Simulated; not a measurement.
# BAs (honeycomb bilayer): band gap by G0W0 on HSE06

How far does one-shot GW move the HSE06 gap of BAs (honeycomb bilayer)?

Main program and level: unnamed code; HSE06, then G0W0 on it, plane waves, PAW.

## Step 1: Set-up

The cell holds 4 atoms: 2 B and 2 As. Its edges and angles: a = 3.372 Å, b = 3.372 Å, c = 30.500 Å, α = 90.0°, β = 90.0°, γ = 120.0°. Regions: layer 1 (BAs-hc), 2 atoms (1 B and 1 As); layer 2 (BAs-hc), 2 atoms (1 B and 1 As). Vacuum lies along c.

The structure was relaxed with PBE-D3(BJ). The runs that relaxed it are not among those shown. The Coulomb interaction is cut off across the vacuum.

The logs state that the PAW files were generated under PBE.

## Step 2: HSE06 levels on the mesh and at listed points

HSE06 mixes in a quarter of exact exchange at short range.

This step: DFT, HSE06, plane waves, PAW; PAW set soft_1.

input.yaml

```yaml
crystal:
  lattice:
    - [3.3724150749, 0.0, 0.0]
    - [-1.6862075375, 2.920597127, 0.0]
    - [0.0, 0.0, 30.5]
  atoms:
    - { symbol: B, position: [0.3333333333, 0.6666666667, 0.4401952518] }
    - { symbol: As, position: [0.6666666667, 0.3333333333, 0.4402614248] }
    - { symbol: B, position: [0.3333333333, 0.6666666667, 0.5598047482] }
    - { symbol: As, position: [0.0, 0.0, 0.5597385752] }
  periodic: [true, true, false]
kpoints:
  mp_grid: { grid: [6, 6, 1] }
  band_path:
    path: [[0.0, 0.0, 0.0], [0.5, 0.0, 0.0], [0.3333333333, 0.3333333333, 0.0]]
    npoints: 1
hamiltonian:
  xc: hse06
  pseudopotentials: { kind: paw, paw: { folder: soft_1 } }
scf:
  occupations: { method: fixed }
  n_extra_bands: 5
output:
  eigenvalues: true
```

Started as:

```console
dft run input.yaml --threads 4 --pin off --max-ram 17510MiB --backend cpu --events-out ev --progress --plain --runs-dir out
```

Numbers of over 12 decimals in the logs are rounded to 6 here.

The log of the run:

```text
scf.n_extra_bands = 5 over 18 filled bands (N_el = 36.0): the run solves 23 bands
Engine: dft, aarch64-unknown-linux-gnu
Pseudopotentials: kind: paw
Pseudopotential: B, paw, valence charge 3, recommended cutoff 420 eV (normal), soft_1/B.paw
Pseudopotential: As, paw, valence charge 15, recommended cutoff 420 eV (normal), soft_1/As.paw
Functional definition: HSE06
  parameter a = 0.25
  parameter omega = 0.11/bohr
  exchange = pbe_x - a*pbe_x_sr(omega) + a*exact_x_sr(omega)
  correlation = pbe_c
davidson cushion auto → on  (no smearing: the cushion is to keep the highest requested band from converging to the state above it; pin scf.eigensolver.cushion to override)
Crystal: 4 atoms, lattice volume = 300.409 Å³
Basis set: ecut = 420 eV, 5897 PW (Γ)
Bands: 23, of which v1, the nominal top of the filled ones, is band 18 counted from 1 (17 counted from 0)
Symmetry: 12 space group operations
Space group: P-3m1 (ITA 164), of the structure as read, at distance tolerance 6.7e-5 Å
k-points: 7 of 36
Non-local potential: B, projectors of the file, l = 0: 2, l = 1: 2, l = 2: 1
Non-local potential: As, projectors of the file, l = 0: 2, l = 1: 2, l = 2: 3, l = 3: 1
PAW form: soft (Blöchl's): semilocal exchange-correlation on the pseudo side does not see the compensation charge
PAW frozen core: B, regenerated for the run's functional, and the local potential with it (the file was generated under x = pbe(κ = 0.804, μ = 0.219515), c = pbe(β = 0.066725))
PAW frozen core: As, regenerated for the run's functional, and the local potential with it (the file was generated under x = pbe(κ = 0.804, μ = 0.219515), c = pbe(β = 0.066725))
PAW one-centre angular grid: B, 110 points (default); XC on 64 Gauss nodes
PAW one-centre angular grid: As, 590 points (default); XC on 64 Gauss nodes
Initial density: superposition of atomic densities (neutral atoms: chi_scale 0, normalization atom)
Initial wavefunctions: pseudopotential atomic-orbital guess
Functional: x = pbe(κ = 0.804, μ = 0.219515), c = pbe(β = 0.066725), warm-up for x = pbe(κ = 0.804, μ = 0.219515) + 0.25 (exact − pbe) at short range (hse, ω = 0.207870 Å⁻¹), c = pbe(β = 0.066725); HSE06 as pw.x's `hse` composes it (authors' and Libxc's form: `xc: wpbeh`)
iter 1 solved again at ethr=1.18e-2 eV; its pass at ethr=1.00e-1 eV (dr2=4.24e0 eV) is discarded
SCF iter   1: F=—  HF=-10023.880577 eV  |F-HF|=—  |Δ(HF+E_count)|=         —  Δρ=3.25e-2  dr2=4.34e0  ethr=1.18e-2  ⟨swp⟩=4.6  Hψ=936  notcnv=0
preconditioner: auto → none  [insulator: Δε(μ)=0.001 eV  Ē_g=10.398 eV  n_scr=18 (ndim 8)  ℏωp=8.6 eV  f_vac=0.729]
SCF iter   2: F=—  HF=-10022.801292 eV  |F-HF|=—  |Δ(HF+E_count)|=    1.08e0  Δρ=1.49e-2  dr2=7.18e-1  ethr=1.18e-2  ⟨swp⟩=5.1  Hψ=441  notcnv=0  defer=3
SCF iter   3: F=—  HF=-10022.633136 eV  |F-HF|=—  |Δ(HF+E_count)|=   1.68e-1  Δρ=6.26e-3  dr2=7.35e-2  ethr=1.99e-3  ⟨swp⟩=4.0  Hψ=414  notcnv=0  defer=2
iter 4 solved again at ethr=1.90e-5 eV; its pass at ethr=2.04e-4 eV (dr2=6.82e-3 eV) is discarded
SCF iter   4: F=—  HF=-10022.630911 eV  |F-HF|=—  |Δ(HF+E_count)|=   2.23e-3  Δρ=1.19e-3  dr2=7.10e-3  ethr=1.90e-5  ⟨swp⟩=5.7  Hψ=854  notcnv=0  defer=3
SCF iter   5: F=—  HF=-10022.630508 eV  |F-HF|=—  |Δ(HF+E_count)|=   4.03e-4  Δρ=5.36e-4  dr2=3.90e-3  ethr=1.90e-5  ⟨swp⟩=4.6  Hψ=470  notcnv=0  defer=1
SCF iter   6: F=—  HF=-10022.629625 eV  |F-HF|=—  |Δ(HF+E_count)|=   8.83e-4  Δρ=1.94e-4  dr2=7.29e-5  ethr=1.08e-5  ⟨swp⟩=3.7  Hψ=424  notcnv=0  defer=1
SCF iter   7: F=—  HF=-10022.629654 eV  |F-HF|=—  |Δ(HF+E_count)|=   2.91e-5  Δρ=5.16e-5  dr2=7.99e-6  ethr=2.03e-7  ⟨swp⟩=5.1  Hψ=577  notcnv=0  defer=2
SCF iter   8: F=-10022.629654 eV  HF=-10022.629654 eV  |F-HF|=8.22e-8  |Δ(HF+E_count)|=   1.07e-7  Δρ=1.22e-5  dr2=2.77e-7  ethr=2.22e-8  ⟨swp⟩=3.6  Hψ=429  notcnv=0  defer=2
SCF 1 stopped early in 8 iterations: F = -10022.629654 eV  dr2 = 2.77e-7
  greatest PAW one-centre occupation: 0.999 electrons in one spin orbital (limit 2), on the As atom at site 3 (counted from 0), in its partial waves of l = 2
Initial density: handed on by an earlier stage of this run
Initial wavefunctions: those handed on with the density
Functional: x = pbe(κ = 0.804, μ = 0.219515) + 0.25 (exact − pbe) at short range (hse, ω = 0.207870 Å⁻¹), c = pbe(β = 0.066725); HSE06 as pw.x's `hse` composes it (authors' and Libxc's form: `xc: wpbeh`)
Exchange kernel: α = 0.2500, screened, ω = 0.2079 Å⁻¹, Wigner–Seitz truncation, v(0) = 1045.5928 eV·Å³, q-mesh 6×6×1, nearest image of the exchange supercell L = 20.23 Å, pair-density grid 18×18×135, without the augmentation charges, whose exchange is taken in its separable form by FFT convolution over the k-point mesh (sized by the pseudopotential files, 20×20×216 at the most), smooth part of the exact exchange by density-matrix convolution
Frozen-core exchange: fock
[...]
preconditioner: auto → none  [insulator: Δε(μ)=0.668 eV  Ē_g=11.502 eV  n_scr=18 (ndim 8)  ℏωp=8.6 eV  f_vac=0.739]
SCF iter   2: F=—  HF=-10025.184440 eV  |F-HF|=—  |Δ(HF+E_count)|=   1.97e-2  Δρ=1.24e-3  dr2=5.49e-3  ethr=7.69e-9  ⟨swp⟩=8.9  Hψ=976  notcnv=0  defer=9
SCF iter   3: F=—  HF=-10025.184130 eV  |F-HF|=—  |Δ(HF+E_count)|=   3.10e-4  Δρ=4.28e-4  dr2=3.44e-3  ethr=7.69e-9  ⟨swp⟩=9.9  Hψ=967  notcnv=0  defer=4
SCF iter   4: F=—  HF=-10025.193097 eV  |F-HF|=—  |Δ(HF+E_count)|=   8.97e-3  Δρ=4.60e-4  dr2=6.42e-4  ethr=7.69e-9  ⟨swp⟩=8.4  Hψ=943  notcnv=0  defer=13
SCF iter   5: F=—  HF=-10025.192874 eV  |F-HF|=—  |Δ(HF+E_count)|=   2.23e-4  Δρ=9.72e-5  dr2=6.41e-5  ethr=7.69e-9  ⟨swp⟩=6.0  Hψ=736  notcnv=0
SCF iter   6: F=—  HF=-10025.193146 eV  |F-HF|=—  |Δ(HF+E_count)|=   2.73e-4  Δρ=6.90e-5  dr2=4.01e-5  ethr=7.69e-9  ⟨swp⟩=6.1  Hψ=698  notcnv=0  defer=7
SCF iter   7: F=-10025.193136 eV  HF=-10025.193136 eV  |F-HF|=2.07e-7  |Δ(HF+E_count)|=   1.01e-5  Δρ=1.17e-5  dr2=2.90e-6  ethr=7.69e-9  ⟨swp⟩=5.4  Hψ=573  notcnv=0
SCF 2 stopped early in 7 iterations: F = -10025.193136 eV  dr2 = 2.90e-6
hybrid outer 1: dexx = +1.164e-2 eV, tail = 7.00e-5 eV
Exchange kernel: α = 0.2500, screened, ω = 0.2079 Å⁻¹, Wigner–Seitz truncation, v(0) = 1045.5928 eV·Å³, q-mesh 6×6×1, nearest image of the exchange supercell L = 20.23 Å, pair-density grid 18×18×135, without the augmentation charges, whose exchange is taken in its separable form by FFT convolution over the k-point mesh (sized by the pseudopotential files, 20×20×216 at the most), smooth part of the exact exchange by density-matrix convolution
Frozen-core exchange: fock
SCF iter   1: F=—  HF=-10025.193615 eV  |F-HF|=—  |Δ(HF+E_count)|=         —  Δρ=2.70e-5  dr2=1.29e-6  ethr=9.72e-7  ⟨swp⟩=4.0  Hψ=385  notcnv=0
preconditioner: auto → none  [insulator: Δε(μ)=0.634 eV  Ē_g=11.519 eV  n_scr=18 (ndim 8)  ℏωp=8.6 eV  f_vac=0.739]
SCF iter   2: F=—  HF=-10025.193616 eV  |F-HF|=—  |Δ(HF+E_count)|=   1.76e-6  Δρ=1.22e-5  dr2=4.35e-7  ethr=3.06e-9  ⟨swp⟩=5.0  Hψ=671  notcnv=0
SCF iter   3: F=—  HF=-10025.193616 eV  |F-HF|=—  |Δ(HF+E_count)|=   6.68e-8  Δρ=3.98e-6  dr2=2.11e-7  ethr=6.82e-10  ⟨swp⟩=4.1  Hψ=534  notcnv=0
SCF iter   4: F=-10025.193617 eV  HF=-10025.193617 eV  |F-HF|=4.26e-8  |Δ(HF+E_count)|=   1.05e-6  Δρ=4.64e-6  dr2=7.97e-8  ethr=8.72e-11  ⟨swp⟩=5.9  Hψ=646  notcnv=0  defer=10
SCF 3 converged in 4 iterations: F = -10025.193617 eV  dr2 = 7.97e-8
hybrid outer 2: dexx = +1.474e-6 eV, tail = 2.02e-7 eV, Δε = 3.07e-3 eV (about 2.70e-4 eV left of the loop's levels)
NSCF: frozen V_eff on 3 k-points
hybrid SCF converged: 2 outer / 11 inner (+8 warm-up), last move |dexx| = 1.47e-6 eV, tail = 2.02e-7 eV
Stability not checked: this state was not tested for a lower state beside it, because the functional holds exact exchange (a hybrid, or Hartree-Fock), whose exchange loop this test does not read (fock_operator; see scf.lower_state_search)
Free energy (F): -10025.193618 eV
Frozen-core exchange: fock
Harris-Foulkes:  -10025.193618 eV  (|F-HF|=4.26e-8)
Internal energy: -10025.193618 eV  (E = F + TS)
E sigma→0 (E₀):  -10025.193618 eV
Fermi energy:    -5.311426 eV
--- Per-component energies (eV) ---
  E_band       = -1080.139702
  E_kinetic    = 287.228271
  E_local      = -69724.902579  (includes V_loc(G=0)·N_el)
  E_nonlocal   = -771.658174
  E_hartree    = 34837.024864
  E_xc         = -165.719305
  E_vxc        = -178.435534  (∫ρ·V_xc dr)
  E_exx        = -132.651645  (= α·E_x^exact, valence–valence)
  E_paw        = -4088.790186  (= ΣΔE_a)
  E_vpaw       = -101.117186  (= ΣTr[D̂ρ^β])
  E_aug_tail   = 0.000000  (compensation charges beyond the density's cutoff)
  E_ewald      = 29735.820722
  E_core_change = -1.545586  (= ΣΔE_core)
  E_smearing   = -0.000000  (= −TS)
  E_closure    = 0.000000  (closes the sum)
  Σ components = -10025.193618   (vs F -10025.193618, Δ=7.28e-12)
--- Band table (eV; the first three rows and the last of 7) ---
  k-point 0: bands = [... 14 lower, -7.1651, -7.1651, -7.1204, -7.1204, -1.0511, -0.5062, -0.4898, -0.3239, ... 1 higher]
  k-point 1: bands = [... 14 lower, -9.2483, -8.5022, -7.9407, -7.8496, -0.9023, -0.6381, -0.5451, 0.0142, ... 1 higher]
  k-point 2: bands = [... 14 lower, -9.0310, -8.9169, -8.5001, -7.1626, -1.8823, -1.7802, -1.4596, -0.7617, ... 1 higher]
  k-point 6: bands = [... 14 lower, -12.0219, -12.0219, -5.3114, -5.3114, -4.6766, -3.4634, 1.6116, 1.6116, ... 1 higher]
  the weakly bound empty levels are not read free of the cell's end (exact_exchange)
```

Elapsed: 55 s, on 4 threads of Arm Neoverse V1, shared host; peak memory 3.8 GiB; 3.4 min of CPU time.

The column dr2 measures how far the density is from self-consistency, as an energy; F and HF (Harris–Foulkes) agree once it is small.

Numbers from this step:

- gap: 0.6348 eV
- valence top at: K
- conduction bottom at: K
- least direct gap: 0.6348 eV
- cell height: 30.50 Å
- thickness between outer atoms: 3.648 Å
- ionisation potential (top face): 5.311 eV
- electron affinity (top face): 4.677 eV
- exact-exchange fraction: 0.25

Over mesh and listed points the gap is 0.635 eV, direct, at k = (0.333, 0.333, 0.000).

(Part 1 of 2 ends here.)

[Paths, hosts, dates, memory and timing lines, banners, echoed tables and standing remarks are left out of the program output.]

[Logs are printed without paths, hosts, clocks, repeated set-up lines and the standing remarks that a program may print on its own settings, such as how far it seeks lower states.]

[Runs of the session that timed out or met a known fault of the program may be left out.]

[Cells called generated may have been cut or substituted from an entry of the Crystallography Open Database or the Materials Project.]

[Hosts, paths, dates, database ids (printed as entryN), source tags and the programs' standing remarks are cut or masked in the printed files.]
